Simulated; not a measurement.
# Angle-resolved view of ZrS2 on MoS2, part 2 of 5

Wanted: the spectral function of ZrS2 on MoS2 in each sheet's zone.

DFT, PBE, plane-wave PAW, default files, scalar-relativistic (the session's first sound run).

So far, ionisation potential, upper face (eV): step 2 (relaxing the atoms) 5.96.

**3. Effective bands**

The supercell folds the bands of 3 small cells together. Projecting each state on the small cell's wave vectors undoes that and gives the initial-state part of what angle-resolved photoemission maps, without matrix elements.

Contents of input.yaml:

```yaml
crystal:
  lattice:
    - [6.3036713852, 0.0, 0.0]
    - [-3.1518356926, 5.4591395567, 0.0]
    - [0.0, 0.0, 23.1467899919]
  atoms:
    - { symbol: S, position: [0.3345492429, 0.3348791034, 0.6982658861] }
    - { symbol: S, position: [0.6651208966, -0.0003298605, 0.6982658861] }
    - { symbol: S, position: [1.0003298605, 0.6654507571, 0.6982658861] }
    - { symbol: Zr, position: [0.0, 0.0, 0.6360524143] }
    - { symbol: Zr, position: [0.3333333333, 0.6666666667, 0.634329672] }
    - { symbol: Zr, position: [0.6666666667, 0.3333333333, 0.6348044649] }
    - { symbol: S, position: [0.3317987434, 1.0003585116, 0.5720699469] }
    - { symbol: S, position: [0.6685597682, 0.6682012566, 0.5720699469] }
    - { symbol: S, position: [0.9996414884, 0.3314402318, 0.5720699469] }
    - { symbol: S, position: [0.0, 0.0, 0.436467236] }
    - { symbol: S, position: [-9.34181e-05, 0.5015044673, 0.4361259187] }
    - { symbol: S, position: [0.5015978854, 9.34181e-05, 0.4361259187] }
    - { symbol: S, position: [0.4984955327, 0.4984021146, 0.4361259187] }
    - { symbol: Mo, position: [0.3331703967, 0.1657955799, 0.36857611] }
    - { symbol: Mo, position: [0.3333333333, 0.6666666667, 0.3685496731] }
    - { symbol: Mo, position: [0.8342044201, 0.1673748167, 0.36857611] }
    - { symbol: Mo, position: [0.8326251833, 0.6668296033, 0.36857611] }
    - { symbol: S, position: [0.0, 0.0, 0.3008229712] }
    - { symbol: S, position: [-5.04547e-05, 0.5006367116, 0.3008096994] }
    - { symbol: S, position: [0.5006871663, 5.04547e-05, 0.3008096994] }
    - { symbol: S, position: [0.4993632884, 0.4993128337, 0.3008096994] }
kpoints:
  mp_grid: { grid: [6, 6, 1] }
scf:
  occupations: { method: fermi_dirac, width: 0.02 }
  n_extra_bands: 23
hamiltonian:
  xc: pbe
  pseudopotentials: { kind: paw }
output:
  forces: true
  write_potential: true
  volumetric_format: []
  dos:
    projected:
      site_lists:
        upper: [0, 1, 2, 3, 4, 5, 6, 7, 8]
        lower: [9, 10, 11, 12, 13, 14, 15, 16, 17, 18, 19, 20]
    de: 0.05
    e_range: [-30, 12]
    method: { smearing: { sigma: 0.12, scheme: gaussian } }
  eigenstates:
    kpoints:
      - [0.0, 0.0, 0.0]
      - [-0.0625, 0.0, 0.0]
      - [-0.125, 0.0, 0.0]
      - [-0.1875, 0.0, 0.0]
      - [-0.25, 0.0, 0.0]
      - [-0.3125, 0.0, 0.0]
      # [... 29 more points ...]
      - [0.0, -0.125, 0.0]
      - [0.0, -0.0625, 0.0]
    e_range: [-6.0, 4.0]
    unfold:
      supercell_matrix: [[2, 1, 0], [-1, 1, 0], [0, 0, 1]]
      layers: { axis: 3, edges: [0.008392, 0.504272, 0.990682] }
efield:
  axis: 3
  dipole_correction: true
```

Started as:

```console
$ dft run input.yaml --threads 4 --pin off --max-ram 14336MiB --backend cpu --events-out ev --progress --plain --runs-dir out
```

Numbers of over 12 decimals in the logs are rounded to 6 here.

Output:

```text
[...]
Crystal: 21 atoms, lattice volume = 796.542 Å³
Basis set: ecut = 420 eV, 15569 PW (Γ), exchange–correlation on 90×90×320 points (8 copies of the dense FFT grid, shifted against one another)
Bands: 111, of which v1, the nominal top of the filled ones, is band 88 counted from 1 (87 counted from 0)
Symmetry: 3 space group operations
[...]
k-points: 8 of 36 (time reversal used)
[...]
SCF iter   1: F=—  HF=-45028.976905 eV  |F-HF|=—  |Δ(HF+E_count)|=         —  Δρ=3.20e-3  dr2=2.77e-1  ethr=1.77e-3  p=-0.116 e·Å  D=-2.62e-2 V/Å  ΔV_dip=0.61 eV  dr2_dipole=7.95e-2  V_vac-E_F(+/−)=5.77/5.17 eV  ⟨swp⟩=8.5  Hψ=4136  notcnv=0  defer=7
[...]
SCF iter  10: F=-45028.955585 eV  HF=-45028.955585 eV  |F-HF|=8.57e-8  |Δ(HF+E_count)|=   8.65e-7  Δρ=2.64e-6  dr2=6.93e-8  ethr=5.68e-11  p=-0.019 e·Å  D=-4.35e-3 V/Å  ΔV_dip=0.10 eV  dr2_dipole=4.54e-9  V_vac-E_F(+/−)=5.65/5.55 eV  ⟨swp⟩=17.2  Hψ=8189  notcnv=0
SCF 1 converged in 10 iterations: F = -45028.955585 eV  dr2 = 6.93e-8
[...]
NSCF: frozen V_eff on 37 k-points
efield: sawtooth ramp at fractional position 0.9495 (kept from the solve that this one continues, or follows in the run), width 0.1000; the density the first Hamiltonian is built on has a dipole p = -0.019 e·Å; the dipole correction subtracts the counter field D = -4.35e-3 V/Å, which shifts the + side's vacuum level by +0.10 eV against the − side's; the planar-averaged density in the ramp window peaks in size at 3.3e-6 e/Å³
SCF converged after 10 iterations
Free energy (F): -45028.955585 eV
[...]
Internal energy: -45028.955585 eV  (E = F + TS)
E sigma→0 (E₀):  -45028.955585 eV
Entropy (-TS):   -0.000000 eV (-0.000 meV/atom)
Fermi energy:    2.168871 eV
Dipole field:    D = -0.004393 V/Å  (p = -0.019340 e·Å, saw-weighted, corrected)
Work function:   Φ+ = 5.6551 eV   Φ− = 5.5534 eV
[...]
--- Forces (eV/Å), atoms counted from 1 ---
  atom   1  S     -0.00010613    -0.00018312     0.08804699
  atom   2  S      0.00021165    -0.00000035     0.08804699
  atom   3  S     -0.00010552     0.00018347     0.08804699
  atom   4  Zr     0.00000000    -0.00000000     0.08200441
  atom   5  Zr    -0.00000000     0.00000000     0.08135798
  atom   6  Zr     0.00000000    -0.00000000     0.08178598
  atom   7  S     -0.00051368    -0.00002660     0.03960345
  atom   8  S      0.00023380     0.00045816     0.03960345
  atom   9  S      0.00027988    -0.00043156     0.03960345
  atom  10  S     -0.00000000    -0.00000000     0.01019857
  atom  11  S      0.00195438    -0.00279746     0.01140091
  atom  12  S     -0.00339986    -0.00029381     0.01140091
  atom  13  S      0.00144548     0.00309127     0.01140091
  atom  14  Mo    -0.00066526     0.00036709    -0.05680221
  atom  15  Mo    -0.00000000    -0.00000000    -0.05679858
  atom  16  Mo     0.00001472    -0.00075968    -0.05680221
  atom  17  Mo     0.00065054     0.00039259    -0.05680221
  atom  18  S     -0.00000000    -0.00000000    -0.11036506
  atom  19  S      0.00025020     0.00094629    -0.11157813
  atom  20  S      0.00069442    -0.00068983    -0.11157813
  atom  21  S     -0.00094461    -0.00025647    -0.11157813
  max |Σ_I F_I| component: 1.96e-4 eV/Å
--- Band table (eV; the first three rows and the last of 8) ---
  k-point 0: bands = [... 84 lower, 1.1699, 1.4060, 1.4060, 1.8651, 3.0966, 3.0966, 3.8630, 3.8724, ... 19 higher]
  k-point 1: bands = [... 84 lower, 1.1158, 1.3190, 1.3250, 1.8130, 3.2603, 3.3268, 3.5265, 3.7515, ... 19 higher]
  k-point 2: bands = [... 84 lower, 1.0785, 1.3230, 1.3266, 1.5593, 2.8846, 3.4619, 3.5418, 3.6003, ... 19 higher]
  k-point 7: bands = [... 84 lower, 1.0076, 1.0205, 1.0209, 1.8021, 2.6712, 2.6754, 2.6788, 3.5828, ... 19 higher]
```

It took 5.1 min on 4 threads of Arm Neoverse N1, shared host; peak memory 3.7 GiB.

This step gave:

- free energy: -45028.9556 eV
- zero of energy: valence-band maximum
- share of occupied states in no projected shell: 0.0086 of the occupied states in the window
- ionisation potential, lower face: 5.858 eV

A(k,E), total over k along the path and E. Zero: valence-band maximum.

Ten even steps from '_' (0.1 eV⁻¹) to '@' (8.1 eV⁻¹), each cell a mean:
```
______::::::....::--__________::--........::::::----::______
============++++--................------==++++****++++====--
%%##**++==--::::--==------------====++**++==--::----++##%%%%
======++++========--==--------======--::..::--========----==
::::::::----------..________..::::::::----::..________..::::
__________......::--====----==::..__________________....____
______________________......____..::::..________..::________
________________________________________..::::::..__________
______________________......________________________________
________________........::::....::..________________________
::::::....::--------++********==----::::..::::::::....::::::
........::--::::--++****##**++==========----::..............
::--------::--========::....==++--::--====++++++++==------::
====++++----==----==::..::..::::==--::::::------==++++======
++++====++**==----............::::::..............::==++++++
--====++++----====--::........::====++==++++++++++++++++==--
..::----::--++++==**%%@@@@@@@@##++**++==--========--::::::..
++--::::==++**++==--::........::--==++++++++++++==----::--++
--====++++==------==--::....::--====++**++======----::--==--
::........__________..------::..__......::::..__..::--::::::
::::::........________________________....::::--::::::::::::
____....--======::..____________..--::::::::------::..______
```
Columns: k along the path (Å⁻¹) from 0 to 2.72; rows upwards: E (eV) from -5.40 to 3.66.

A(k,E), top over k along the path and E. Zero: valence-band maximum.

Ten even steps from '0' (0.03 eV⁻¹) to '9' (4.25 eV⁻¹), each cell a mean:
```
000011000000000000001233310000
134433331000000001345655677421
752100013210000133453110112578
223332111234444334200000000012
334456655311111320000000000243
000001234687677520000000003200
000000000002321124431000131000
000000000000000000013344200000
000000000000000000000000000000
000000000001421000000000000000
000000122257677322100000000000
000013322563334565431111000000
002321124521012412467766642100
443211333100000030000122353344
765457542000110013001110125678
235873112211111236777777887632
134223553368887422433345421231
964446755420001344443221234469
455553233421112344441100001354
001100000013332100013310023310
000000000000000000000134320000
000000000000000000000000000000
```
Columns: k along the path (Å⁻¹) from 0 to 2.72; rows upwards: E (eV) from -5.40 to 3.66.

A(k,E), bottom over k along the path and E. Zero: valence-band maximum.

Ten even steps from '_' (0.07 eV⁻¹) to '@' (4.48 eV⁻¹), each cell a mean:
```
____..----::....==++..______..==++::............::==--..____
++++==----++****==::::::::::::::--++--::::--++++++----==++++
####%%%%**++----==++++++++++++++====++******======++##%%####
++++++******##****++--::::::--==++==------==**######**++++++
__________......________________..--==++++==::......________
____________________________________________________________
____________________________________________________________
____________________________________________________________
____________________..........______________________________
____........__..::::::......::::--::..........____......____
====------======----================----------==--------====
::::::::::::::::--==++%%@@@@++::::--==++++==::::::----::::::
======::----======::++==..::++**==::......::--====--::======
====++##++====----**--::::::--==++++====--==========++======
::::::--====::..==--::::::::::--::::::::::........------::::
====--::::----##**--::::::::::::--::........::..::::::--====
....::--::::======##@@@@@@@@@@%%%%%%**==--------------::....
______..::==++==--::............::--++++**######++--..______
..::--====++==------::::..::::------++##########**====--::..
--::::::....______....::::::::..............____..::::::::--
======--::::::........________..____..::--::........--======
......--++######++::__________..--++++----==******==::......
```
Columns: k along the path (Å⁻¹) from 0 to 2.72; rows upwards: E (eV) from -5.40 to 3.66.

Peaks of A(k,E) at the labelled points: for each region the eleven nearest the zero at most, each over 6 % of that point's highest, and the highest may be left out; weight and spread sum the levels within three half widths or 0.3 eV, so near peaks share levels. Peaks of the spectral function, the first 40 of 92 rows:

| point | weight on | E (eV) | A (1/eV) | weight near the peak | rms spread of levels (eV) |
| --- | --- | --- | --- | --- | --- |
| K | total | -2.56 | 6.003 | 2.826 | 0.143 |
| K | total | -2.3 | 6.123 | 3.009 | 0.169 |
| K | total | -2.1 | 3.971 | 3.363 | 0.203 |
| K | total | -1.84 | 5.836 | 1.91 | 0.115 |
| K | total | -1.52 | 4.264 | 0.925 | 0 |
| K | total | -0.98 | 2.129 | 1.55 | 0.139 |
| K | total | -0.7 | 4.626 | 1.514 | 0.125 |
| K | total | 0 | 0.824 | 0.171 | 0 |
| K | total | 2 | 4.54 | 2.228 | 0.144 |
| K | total | 2.28 | 5.596 | 2.228 | 0.144 |
| K | total | 2.76 | 10.04 | 4.622 | 0.124 |
| K | top | -4.22 | 0.615 | 0.087 | 0.014 |
| K | top | -3.72 | 8.016 | 2.911 | 0.07 |
| K | top | -2.54 | 3.43 | 1.711 | 0.118 |
| K | top | -2.3 | 5.216 | 2.497 | 0.166 |
| K | top | -2.08 | 2.956 | 2.243 | 0.18 |
| K | top | -1.84 | 2.159 | 0.952 | 0.117 |
| K | top | 2 | 4.054 | 0.996 | 0.008 |
| K | top | 2.68 | 6.045 | 1.966 | 0.066 |
| K | bottom | -3.24 | 1.22 | 0.273 | 0.011 |
| K | bottom | -2.64 | 3.99 | 1.114 | 0.041 |
| K | bottom | -2.22 | 1.207 | 0.269 | 0.054 |
| K | bottom | -1.84 | 3.677 | 0.958 | 0.091 |
| K | bottom | -1.52 | 4.023 | 0.925 | 0 |
| K | bottom | -0.98 | 2.05 | 1.519 | 0.14 |
| K | bottom | -0.7 | 4.453 | 1.481 | 0.126 |
| K | bottom | 0 | 0.786 | 0.17 | 0 |
| K | bottom | 2.28 | 5.007 | 1.232 | 0.022 |
| K | bottom | 2.78 | 6.266 | 2.648 | 0.119 |
| K | bottom | 3 | 4.399 | 2.471 | 0.108 |
| Γ | total | -2.64 | 1.735 | 0.347 | 0.046 |
| Γ | total | -2.12 | 3.579 | 1.273 | 0.142 |
| Γ | total | -1.84 | 2.092 | 1.18 | 0.137 |
| Γ | total | -1.52 | 1.241 | 0.149 | 0 |
| Γ | total | -1.14 | 5.391 | 3.098 | 0.081 |
| Γ | total | -0.98 | 9.95 | 3.9 | 0.149 |
| Γ | total | -0.7 | 4.873 | 4.973 | 0.234 |
| Γ | total | -0.46 | 8.446 | 2.748 | 0.109 |
| Γ | total | 0 | 3.03 | 0.659 | 0 |
| Γ | total | 1.22 | 7.99 | 1.996 | 0 |

The DOS has structure finer than the step of the table below, so its rows give means over 1 eV, whole bins alone (the curve runs from -29.3 to 3.38 eV). Peaks (eV: height): total -27.3: 61.7, -12.1: 27.0, -3.9: 26.9, 2.9: 26.5; S 3p -3.9: 17.1, -3.2: 16.6, -2.6: 16.0, -1.5: 18.6; S 3s -12.1: 21.3; Mo 4d -5.1: 5.58, -3.2: 6.62, -0.8: 8.18, 2.3: 12.2; Zr 4d -3.6: 3.86, -2.9: 5.57, 1.2: 5.59, 3.2: 10.9.

* holds the states left over by the projection beside any projected weight of its own, shared among the starred shells. Table of DOS by E, zero at the valence-band maximum; means over each step; 7 of 10 lines; values in states/eV/cell:

| E (eV) | total | S 3p | S 3s | Mo 4d | Zr 4d | Zr 5s | Mo 5s |
| --- | --- | --- | --- | --- | --- | --- | --- |
| -28 | 1.52 | 0.0269 | 0.0145 | 0 | 0.00261 | 0.00353 | 1.2e-6 |
| -27 | 16.5 | 0.221 | 0.0709 | 0 | 0.0209 | 0.0217 | 8.3e-6 |
| -26 | 0 | 0 | 0 | 0 | 0 | 0 | 0 |
| -25 | 0 | 0 | 0 | 0 | 0 | 0 | 0 |
| -24 | 0 | 0 | 0 | 0 | 0 | 0 | 0 |
| -23 | 0 | 0 | 0 | 0 | 0 | 0 | 0 |
| -22 | 0 | 0 | 0 | 0 | 0 | 0 | 0 |
| -21 | 0 | 0 | 0 | 0 | 0 | 0 | 0 |
| -20 | 0 | 0 | 0 | 0 | 0 | 0 | 0 |
| -19 | 0 | 0 | 0 | 0 | 0 | 0 | 0 |
| -18 | 0 | 0 | 0 | 0 | 0 | 0 | 0 |
| -17 | 0 | 0 | 0 | 0 | 0 | 0 | 0 |
| -16 | 0 | 0 | 0 | 0 | 0 | 0 | 0 |
| -15 | 8.6e-4 | 0 | 4.7e-4 | 0 | 0 | 9.4e-7 | 3.8e-4 |
| -14 | 1.60 | 0.0465 | 0.951 | 0.0173 | 2.1e-4 | 0.00153 | 0.572 |
| -13 | 6.66 | 0.220 | 5.10 | 0.355 | 0.0103 | 0.341 | 0.547 |
| -12 | 19.4 | 0.272 | 15.9 | 1.32 | 1.08 | 0.526 | 0.119 |
| -11 | 0.316 | 0.00308 | 0.292 | 5.3e-4 | 0.00999 | 0.00311 | 1.9e-5 |
| -10 | 0 | 0 | 0 | 0 | 0 | 0 | 0 |
| -9 | 0 | 0 | 0 | 0 | 0 | 0 | 0 |
| -8 | 0 | 0 | 0 | 0 | 0 | 0 | 0 |
| -7 | 0 | 0 | 0 | 0 | 0 | 0 | 0 |
| -6 | 2.85 | 1.79 | 0.0888 | 0.762 | 0.00473 | 7.1e-4 | 0.156 |
| -5 | 10.4 | 6.50 | 0.208 | 2.96 | 0.263 | 0.110 | 0.197 |
| -4 | 18.4 | 11.9 | 0.828 | 2.65 | 2.04 | 0.391 | 0.298 |
| -3 | 22.9 | 14.8 | 0.448 | 3.80 | 3.27 | 0.165 | 0.0541 |
| -2 | 18.7 | 13.7 | 0.421 | 3.16 | 0.980 | 0.0618 | 0.0403 |
| -1 | 15.8 | 10.8 | 0.220 | 3.97 | 0.454 | 0.0114 | 0.0740 |
| 0 | 2.93 | 1.03 | 0.0385 | 1.76 | 0.0333 | 0.00149 | 0.0145 |
| 1 | 4.43 | 0.875 | 0.0598 | 0.0445 | 3.24 | 0.0562 | 0.00118 |
| 2 | 15.4 | 4.37 | 0.130 | 6.34 | 3.96 | 0.0292 | 0.101 |

Sums over each group's atoms; a table of it gives point samples, which can step over narrow peaks. The DOS of the group by E, zero at the valence-band maximum; 7 of 9 lines; values in states/eV:

| E (eV) | lower: S 3p | upper: S 3p | lower: Mo 4d | lower: S 3s | upper: S 3s | upper: Zr 4d | upper: Zr 5s |
| --- | --- | --- | --- | --- | --- | --- | --- |
| -28 | 0 | 0 | 0 | 0 | 0 | 0 | 0 |
| -27 | 0 | 0.0534 | 0 | 0 | 0.00606 | 0.00400 | 0.00267 |
| -26 | 0 | 0 | 0 | 0 | 0 | 0 | 0 |
| -25 | 0 | 0 | 0 | 0 | 0 | 0 | 0 |
| -24 | 0 | 0 | 0 | 0 | 0 | 0 | 0 |
| -23 | 0 | 0 | 0 | 0 | 0 | 0 | 0 |
| -22 | 0 | 0 | 0 | 0 | 0 | 0 | 0 |
| -21 | 0 | 0 | 0 | 0 | 0 | 0 | 0 |
| -20 | 0 | 0 | 0 | 0 | 0 | 0 | 0 |
| -19 | 0 | 0 | 0 | 0 | 0 | 0 | 0 |
| -18 | 0 | 0 | 0 | 0 | 0 | 0 | 0 |
| -17 | 0 | 0 | 0 | 0 | 0 | 0 | 0 |
| -16 | 0 | 0 | 0 | 0 | 0 | 0 | 0 |
| -15 | 0 | 0 | 0 | 0 | 0 | 0 | 0 |
| -14 | 0.0462 | 0.00102 | 0.0133 | 1.12 | 0.00368 | 1.7e-4 | 0.00196 |
| -13 | 0.181 | 0.0114 | 0.202 | 3.86 | 0.494 | 0.00420 | 0.280 |
| -12 | 0.157 | 0.0976 | 1.76 | 8.29 | 11.1 | 1.81 | 0.594 |
| -11 | 0 | 0 | 0 | 0 | 0 | 0 | 0 |
| -10 | 0 | 0 | 0 | 0 | 0 | 0 | 0 |
| -9 | 0 | 0 | 0 | 0 | 0 | 0 | 0 |
| -8 | 0 | 0 | 0 | 0 | 0 | 0 | 0 |
| -7 | 0 | 0 | 0 | 0 | 0 | 0 | 0 |
| -6 | 1.02 | 0.00721 | 0.340 | 0.0559 | 3.8e-4 | 0.00156 | 2.3e-4 |
| -5 | 6.81 | 0.228 | 3.38 | 0.225 | 0.00258 | 0.0748 | 0.0280 |
| -4 | 9.18 | 5.50 | 3.91 | 1.07 | 0.257 | 1.94 | 0.451 |
| -3 | 5.53 | 8.29 | 3.42 | 0.124 | 0.162 | 3.92 | 0.185 |
| -2 | 7.46 | 5.38 | 3.57 | 0.312 | 0.135 | 0.885 | 0.0793 |
| -1 | 5.45 | 4.87 | 4.08 | 0.153 | 0.0521 | 0.388 | 0.0198 |
| 0 | 0.603 | 0.152 | 1.27 | 0.0339 | 0.00305 | 0.0175 | 0.00166 |
| 1 | 0.0246 | 0.877 | 0.0448 | 0.00693 | 0.0620 | 3.09 | 0.0666 |
| 2 | 3.83 | 0.888 | 7.26 | 0.102 | 0.0248 | 3.16 | 0.0286 |
| 3 | 4.82 | 1.42 | 7.39 | 0.412 | 0.0349 | 9.13 | 0.178 |

[end of part 2 of 5]

[Logs are printed without paths, hosts, clocks, repeated set-up lines and the standing remarks that a program may print on its own settings, such as how far it seeks lower states.]

[Hosts, paths, dates, database ids (printed as entryN), source tags and the programs' standing remarks are cut or masked in the printed files.]

[Maps of the electrostatic potential energy from the program leave out the sawtooth potential of an applied field or a dipole correction, so their vacuum need not be flat; work functions include it.]
